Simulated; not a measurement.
**Changed inputs in constrained RPA: PtSe2 (1T sheet)**

What does U in PtSe2 (1T sheet) depend on besides the window?

Calculated with an electronic-structure code; constrained RPA on PBE, plane waves, PAW.

### 1. Set-up

The cell holds 3 atoms: 1 Pt and 2 Se. Its edges and angles: a = 3.750 Å, b = 3.750 Å, c = 30.018 Å, α = 90.0°, β = 90.0°, γ = 120.0°. Vacuum lies along c.

The structure was relaxed with PBE. The structure was generated from a model, not taken from a measurement. The runs that relaxed it are not among those shown. The program's search for lower electronic states was switched off, so nothing shows that the state found is the lowest. Spin-orbit coupling is left out unless a step names it. The default PAW set here is soft_2. Its files were made with PBE. The Coulomb interaction is cut off across the vacuum.

### 2. Base: Pt t2g + anion p, bands v9 to v1, 6×6×1 mesh, medium accuracy

Constrained RPA screens the interaction with every transition except those inside the target bands, which a later many-body model would treat itself.

Contents of input.yaml:

```yaml
crystal:
  lattice:
    - [0.0, 2.65164744, 2.65164744]
    - [2.65164744, -2.65164744, 0.0]
    - [17.33064614, 17.33064614, -17.33064614]
  atoms:
    - { symbol: Pt, position: [0.0, 0.0, 0.3182933598] }
    - { symbol: Se, position: [0.3333333333, 0.6666666667, 0.3617919355] }
    - { symbol: Se, position: [0.6666666667, 0.3333333333, 0.2747947841] }
  periodic: [true, true, false]
kpoints:
  mp_grid: { grid: [6, 6, 1] }
hamiltonian:
  xc: pbe
scf:
  occupations: { method: gaussian, width: 0.08 }
  n_extra_bands: 19
  max_iter: 150
  lower_state_search: "off"
output:
  crpa:
    kmesh: [6, 6, 1]
    target_bands: [v9, v1]
    projections:
      - { species: Pt, l: d, shell: 5, orbitals: [dxz, dyz, dxy] }
      - { species: Se, l: p, shell: 4 }
  local_orbitals:
    kmesh: [12, 12, 1]
    orbitals:
      - { species: Pt, l: d, shell: 5, orbitals: [dxz, dyz, dxy] }
      - { species: Se, l: p, shell: 4 }
    window: { bands: [v9, v1] }
    seedname: lo
```

Started as:

```
$ dft run input.yaml --threads 4 --pin off --max-ram 14745MiB --backend cpu --events-out ev --progress --plain --runs-dir out
```

Numbers of over 12 decimals in the logs are rounded to 6 here.

The program printed:

```text
scf.n_extra_bands = 19 over 25 filled bands (N_el = 50.0): the run solves 44 bands
Engine: dft, aarch64-unknown-linux-gnu
Pseudopotentials: kind: paw
Pseudopotential: Pt, paw, valence charge 18, recommended cutoff 420 eV (normal), Pt.paw
Pseudopotential: Se, paw, valence charge 16, recommended cutoff 420 eV (normal), Se.paw
Functional definition: PBE
  parameter kappa = 0.804
  parameter beta = 0.066725
  exchange = pbe_x(kappa = kappa, mu = beta*pi^2/3)
  correlation = pbe_c(beta = beta)
Crystal: 3 atoms, lattice volume = 365.567 Å³
Basis set: ecut = 420 eV, 7157 PW (Γ)
Bands: 44, of which v1, the nominal top of the filled ones, is band 25 counted from 1 (24 counted from 0)
Symmetry: 12 space group operations
Space group: P-3m1 (ITA 164), of the structure as read, at distance tolerance 7.2e-5 Å
k-points: 7 of 36
Non-local potential: Pt, projectors of the file, l = 0: 3, l = 1: 2, l = 2: 2, l = 3: 1
Non-local potential: Se, projectors of the file, l = 0: 2, l = 1: 2, l = 2: 3, l = 3: 1
PAW form: soft (Blöchl's): semilocal exchange-correlation on the pseudo side does not see the compensation charge
PAW one-centre angular grid: Pt, 590 points (default); XC on 64 Gauss nodes
PAW one-centre angular grid: Se, 590 points (default); XC on 64 Gauss nodes
Initial density: superposition of atomic densities (neutral atoms: chi_scale 0, normalization atom), corrected by the library's trained network
Initial wavefunctions: pseudopotential atomic-orbital guess
Functional: x = pbe(κ = 0.804, μ = 0.219515), c = pbe(β = 0.066725)
SCF iter   1: F=—  HF=-23462.365908 eV  |F-HF|=—  |Δ(HF+E_count)|=         —  Δρ=1.40e-3  dr2=8.28e-3  ethr=1.77e-3  ⟨swp⟩=10.4  Hψ=1911  notcnv=0  defer=50
preconditioner: auto → Resta (q_TF=auto, 1.958 Å⁻¹)  ε∞=1.5  [insulator: Δε(μ)=1.682 eV  Ē_g=13.095 eV  σ=0.080 eV  W_gap=1.00  n_scr=36 (ndim 8)  ℏωp=9.1 eV  f_vac=0.792  D(μ)=0.00/eV (n_scr^D=0)  ε∞_Penn≈1.5  vacuum switching on, ρ_ref=1.2e-2 e/Å³]
SCF iter   2: F=—  HF=-23462.360441 eV  |F-HF|=—  |Δ(HF+E_count)|=   5.47e-3  Δρ=1.16e-3  dr2=1.04e-2  ethr=1.66e-5  ⟨swp⟩=4.0  Hψ=681  notcnv=0  defer=70
SCF iter   3: F=—  HF=-23462.358845 eV  |F-HF|=—  |Δ(HF+E_count)|=   1.60e-3  Δρ=3.94e-4  dr2=4.31e-4  ethr=1.66e-5  ⟨swp⟩=2.6  Hψ=299  notcnv=0  defer=70
SCF iter   4: F=—  HF=-23462.358997 eV  |F-HF|=—  |Δ(HF+E_count)|=   1.52e-4  Δρ=8.31e-5  dr2=3.20e-5  ethr=8.62e-7  ⟨swp⟩=3.0  Hψ=367  notcnv=0  defer=70
SCF iter   5: F=—  HF=-23462.359009 eV  |F-HF|=—  |Δ(HF+E_count)|=   1.17e-5  Δρ=3.58e-5  dr2=3.49e-6  ethr=6.40e-8  ⟨swp⟩=2.9  Hψ=350  notcnv=0  defer=75
SCF iter   6: F=—  HF=-23462.359013 eV  |F-HF|=—  |Δ(HF+E_count)|=   4.47e-6  Δρ=6.83e-6  dr2=2.03e-7  ethr=6.98e-9  ⟨swp⟩=3.0  Hψ=421  notcnv=0  defer=82
[...]
cRPA screening: q 36/36 (q-point 22)
SCF converged after 7 iterations
Free energy (F): -23462.359013 eV
Harris-Foulkes:  -23462.359013 eV  (|F-HF|=1.32e-9)
Internal energy: -23462.359013 eV  (E = F + TS)
E sigma→0 (E₀):  -23462.359013 eV
Fermi energy:    -4.909970 eV
--- Per-component energies (eV) ---
  E_band       = -1846.974687
  E_kinetic    = 872.344759
  E_local      = -121605.156403  (includes V_loc(G=0)·N_el)
  E_nonlocal   = -990.879630
  E_hartree    = 60113.926964
  E_xc         = -469.378524
  E_vxc        = -498.071246  (∫ρ·V_xc dr)
  E_paw        = -13277.735233  (= ΣΔE_a)
  E_vpaw       = 146.943534  (= ΣTr[D̂ρ^β])
  E_aug_tail   = -0.001004  (compensation charges beyond the density's cutoff)
  E_ewald      = 51894.520058
  E_smearing   = -0.000000  (= −TS)
  E_closure    = -0.000000  (closes the sum)
  Σ components = -23462.359013   (vs F -23462.359013, Δ=0.00e0)
--- Band table (eV; the first three rows and the last of 7) ---
  k-point 0: bands = [... 21 lower, -6.9176, -6.2784, -5.7455, -5.7455, -2.7835, -2.7835, -1.2096 (-1.2097°), -0.4616 (-0.4641°), ... 15 higher]
  k-point 1: bands = [... 21 lower, -7.6328, -5.9261, -5.8687, -5.8179, -4.0737, -3.0904, -0.3844 (-0.3849°), -0.0526 (-0.0559°), ... 15 higher]
  k-point 2: bands = [... 21 lower, -7.9548, -7.0553, -6.5781, -6.2524, -3.9449, -3.1322, -0.7336, 0.7750 (0.7747°), ... 15 higher]
  k-point 6: bands = [... 21 lower, -8.1949, -7.8913, -6.6765, -6.6765, -3.9175, -3.9175, 0.3762, 2.4468, ... 15 higher]
  ° read free of the cell's end (the report's vacuum.weakly_bound_levels)
  °? not known for the slab's own: over its row's bound_up_to_ev there, or no deeper under its free states than its continued_xc_part_ev in size
--- cRPA (band scheme, projected local orbitals): target bands 17..25 (1-based), 9 Wannier function(s), 6×6×1 mesh, 50 bands' worth read of 55 solved, ecut_chi 136.0 eV, v(q+G=0) probe_charge, pair densities all_electron ---
  χ-basis size per q: N_G = 1298..1353
  window electrons = 18.0000, filled by tetrahedron_uncorrected; constrained ε̄⁻¹(q = 0, 0) head = 0.470295; min gauge Gram eig = 0.2452
  Kanamori averages over each shell's own Wannier functions (sites counted from 0, functions from 1):
  Each shell's averages of U are screened by what lies outside the whole window alone: parameters of one model of all the shells.
    Site 0, 5D, 3 of 5 d orbitals (Wannier functions 1, 2, 3; wannier90's mr 2, 3, 5):
      screened: U = 3.2952 eV, U' = 2.3881 eV, J = 0.4384 eV
      screened, to within: U = 7.8e-3 eV, U' = 7.8e-3 eV, J = 8.3e-4 eV
      bare: V = 15.1316 eV, V' = 13.8489 eV, J = 0.6292 eV
    Site 1, 4P, 3 of 3 p orbitals (Wannier functions 4, 5, 6; wannier90's mr 1, 2, 3):
      screened: U = 2.5398 eV, U' = 1.6576 eV, J = 0.2328 eV
      screened, to within: U = 5.6e-3 eV, U' = 5.6e-3 eV, J = 8.4e-4 eV
      bare: V = 10.1406 eV, V' = 8.1407 eV, J = 0.4203 eV
    Site 2, 4P, 3 of 3 p orbitals (Wannier functions 7, 8, 9; wannier90's mr 1, 2, 3):
      screened: U = 2.5398 eV, U' = 1.6576 eV, J = 0.2328 eV
      screened, to within: U = 5.6e-3 eV, U' = 5.6e-3 eV, J = 8.4e-4 eV
      bare: V = 10.1406 eV, V' = 8.1407 eV, J = 0.4203 eV
  Hermiticity witness max|P − P†| over intra, direct and exchange elements: 1.20e-14 eV (screened), 9.73e-17 eV (bare)
  Reality witness max|Im| over intra, direct and exchange elements: 3.08e-12 eV (screened), 4.23e-12 eV (bare)
```

Run time: 13 min. Hardware: 4 threads of Arm Neoverse V1, shared host; peak memory 2.2 GiB; 49 min of CPU time.

Numbers from this step:

- U: 3.295 eV
- U prime (inter-orbital): 2.388 eV
- J: 0.4384 eV
- bare V: 15.13 eV
- bare J: 0.6292 eV
- stated bound on U: 0.007779 eV
- U over bare V: 0.2178
- electrons in the window: 18
- head of the constrained inverse dielectric matrix: 0.4703
- least eigenvalue of the projection's overlap: 0.2452
- target functions: 9
- bands in the sums: 50
- r.m.s. miss of the model bands: 0.002668 eV
- width of the target bands: 5.967 eV
- weight of the projected orbitals in the window: 0.9409

On the Pt t2g shell, screening brings the on-site interaction from 15.1 eV down to U = 3.30 eV.

### 3. Changed: 3×3×1 mesh

input.yaml, as its differences from that of step 2:

```diff
@@ -21,3 +21,3 @@
   crpa:
-    kmesh: [6, 6, 1]
+    kmesh: [3, 3, 1]
     target_bands: [v9, v1]
@@ -26,8 +26 @@
       - { species: Se, l: p, shell: 4 }
-  local_orbitals:
-    kmesh: [12, 12, 1]
-    orbitals:
-      - { species: Pt, l: d, shell: 5, orbitals: [dxz, dyz, dxy] }
-      - { species: Se, l: p, shell: 4 }
-    window: { bands: [v9, v1] }
-    seedname: lo
```

The program printed:

```text
[...]
Crystal: 3 atoms, lattice volume = 365.567 Å³
Basis set: ecut = 420 eV, 7157 PW (Γ)
Bands: 44, of which v1, the nominal top of the filled ones, is band 25 counted from 1 (24 counted from 0)
Symmetry: 12 space group operations
[...]
k-points: 7 of 36
[...]
SCF iter   1: F=—  HF=-23462.365908 eV  |F-HF|=—  |Δ(HF+E_count)|=         —  Δρ=1.40e-3  dr2=8.28e-3  ethr=1.77e-3  ⟨swp⟩=10.4  Hψ=1911  notcnv=0  defer=50
[...]
SCF iter   7: F=-23462.359013 eV  HF=-23462.359013 eV  |F-HF|=1.32e-9  |Δ(HF+E_count)|=   9.61e-8  Δρ=1.30e-6  dr2=4.58e-9  ethr=2.00e-10  ⟨swp⟩=20.3  Hψ=2349  notcnv=0
SCF 1 converged in 7 iterations: F = -23462.359013 eV  dr2 = 4.58e-9
[...]
NSCF: frozen V_eff on 3 k-points
[...]
cRPA screening: q 1/9
cRPA screening: q 2/9
cRPA screening: q 6/9 (q-point 5)
cRPA screening: q 8/9 (q-point 6)
SCF converged after 7 iterations
[...]
k-point 6: bands = [... 21 lower, -8.1949, -7.8913, -6.6765, -6.6765, -3.9175, -3.9175, 0.3762, 2.4468, ... 15 higher]
  ° read free of the cell's end (the report's vacuum.weakly_bound_levels)
[...]
χ-basis size per q: N_G = 1308..1353
[...]
Site 0, 5D, 3 of 5 d orbitals (Wannier functions 1, 2, 3; wannier90's mr 2, 3, 5):
      screened: U = 3.6147 eV, U' = 2.7100 eV, J = 0.4365 eV
      screened, to within: U = 9.1e-3 eV, U' = 9.1e-3 eV, J = 9.0e-4 eV
      bare: V = 15.1436 eV, V' = 13.8644 eV, J = 0.6267 eV
    Site 1, 4P, 3 of 3 p orbitals (Wannier functions 4, 5, 6; wannier90's mr 1, 2, 3):
      screened: U = 2.8927 eV, U' = 2.0235 eV, J = 0.2303 eV
      screened, to within: U = 6.9e-3 eV, U' = 6.9e-3 eV, J = 8.3e-4 eV
      bare: V = 10.2161 eV, V' = 8.2581 eV, J = 0.4094 eV
    Site 2, 4P, 3 of 3 p orbitals (Wannier functions 7, 8, 9; wannier90's mr 1, 2, 3):
      screened: U = 2.8927 eV, U' = 2.0235 eV, J = 0.2303 eV
      screened, to within: U = 6.9e-3 eV, U' = 6.9e-3 eV, J = 8.3e-4 eV
      bare: V = 10.2161 eV, V' = 8.2581 eV, J = 0.4094 eV
[...]
[key lines of the parts left out:]
Free energy (F): -23462.359013 eV
Fermi energy:    -4.909970 eV
```

Elapsed: 1.9 min, on 4 threads; peak memory 2.1 GiB.

Numbers from this step:

```
U                                                 : 3.615 eV
U prime (inter-orbital)                           : 2.710 eV
J                                                 : 0.4365 eV
bare V                                            : 15.14 eV
bare J                                            : 0.6267 eV
stated bound on U                                 : 0.009020 eV
U over bare V                                     : 0.2387
electrons in the window                           : 18
head of the constrained inverse dielectric matrix : 0.5476
least eigenvalue of the projection's overlap      : 0.2452
target functions                                  : 9
bands in the sums                                 : 50
width of the target bands                         : 5.967 eV
weight of the projected orbitals in the window    : 0.9409
```

On the Pt t2g shell, screening brings the on-site interaction from 15.1 eV down to U = 3.61 eV.

### 4. Changed: sums over states

input.yaml, as its differences from that of step 3:

```diff
@@ -21,3 +21,3 @@
   crpa:
-    kmesh: [3, 3, 1]
+    kmesh: [6, 6, 1]
     target_bands: [v9, v1]
@@ -26 +26,4 @@
       - { species: Se, l: p, shell: 4 }
+    accuracy: sum_over_states
+    n_empty_bands: 25
+    ecut_chi: 250
```

The program printed:

```text
[...]
Crystal: 3 atoms, lattice volume = 365.567 Å³
Basis set: ecut = 420 eV, 7157 PW (Γ)
Bands: 44, of which v1, the nominal top of the filled ones, is band 25 counted from 1 (24 counted from 0)
Symmetry: 12 space group operations
[...]
k-points: 7 of 36
[...]
screened: U = 3.5786 eV, U' = 2.5181 eV, J = 0.5066 eV
      bare: V = 15.1316 eV, V' = 13.8489 eV, J = 0.6292 eV
    Site 1, 4P, 3 of 3 p orbitals (Wannier functions 4, 5, 6; wannier90's mr 1, 2, 3):
      screened: U = 2.8409 eV, U' = 1.7210 eV, J = 0.2916 eV
      bare: V = 10.1406 eV, V' = 8.1407 eV, J = 0.4203 eV
    Site 2, 4P, 3 of 3 p orbitals (Wannier functions 7, 8, 9; wannier90's mr 1, 2, 3):
      screened: U = 2.8409 eV, U' = 1.7210 eV, J = 0.2916 eV
      bare: V = 10.1406 eV, V' = 8.1407 eV, J = 0.4203 eV
[...]
[key lines of the parts left out:]
SCF converged after 7 iterations
Free energy (F): -23462.359013 eV
Fermi energy:    -4.909970 eV
```

The job ended after 1.8 min (4 threads; peak memory 1.4 GiB).

This variant gives U = 3.58 eV against 3.30 eV. It is a finite sum over empty states with no bound on its error and stays out of the table below.

### 5. Changed: sums over states on smooth products

input.yaml, as its differences from that of step 4:

```diff
@@ -27,3 +27,4 @@
     accuracy: sum_over_states
-    n_empty_bands: 25
-    ecut_chi: 250
+    pair_densities: pseudo
+    n_empty_bands: 50
+    ecut_chi: 136
```

The program printed:

```text
[...]
Crystal: 3 atoms, lattice volume = 365.567 Å³
Basis set: ecut = 420 eV, 7157 PW (Γ)
Bands: 44, of which v1, the nominal top of the filled ones, is band 25 counted from 1 (24 counted from 0)
Symmetry: 12 space group operations
[...]
k-points: 7 of 36
[...]
screened: U = 3.5146 eV, U' = 2.4012 eV, J = 0.5300 eV
      bare: V = 15.1316 eV, V' = 13.8489 eV, J = 0.6292 eV
    Site 1, 4P, 3 of 3 p orbitals (Wannier functions 4, 5, 6; wannier90's mr 1, 2, 3):
      screened: U = 2.7581 eV, U' = 1.6892 eV, J = 0.2777 eV
      bare: V = 10.1406 eV, V' = 8.1407 eV, J = 0.4203 eV
    Site 2, 4P, 3 of 3 p orbitals (Wannier functions 7, 8, 9; wannier90's mr 1, 2, 3):
      screened: U = 2.7581 eV, U' = 1.6892 eV, J = 0.2777 eV
      bare: V = 10.1406 eV, V' = 8.1407 eV, J = 0.4203 eV
[...]
[key lines of the parts left out:]
SCF converged after 7 iterations
Free energy (F): -23462.359013 eV
Fermi energy:    -4.909970 eV
```

Wall time 49 s (4 threads); peak memory 1.1 GiB.

This variant gives U = 3.51 eV against 3.30 eV. It is a finite sum over empty states with no bound on its error and stays out of the table below.

[end of part 1 of 2]

[Paths, hosts, dates, memory and timing lines, banners, echoed tables and standing remarks are left out of the program output.]

[Logs are printed without paths, hosts, clocks, repeated set-up lines and the standing remarks that a program may print on its own settings, such as how far it seeks lower states.]

[Runs of the session that timed out or met a known fault of the program may be left out.]

[Hosts, paths, dates, database ids (printed as entryN), source tags and the programs' standing remarks are cut or masked in the printed files.]
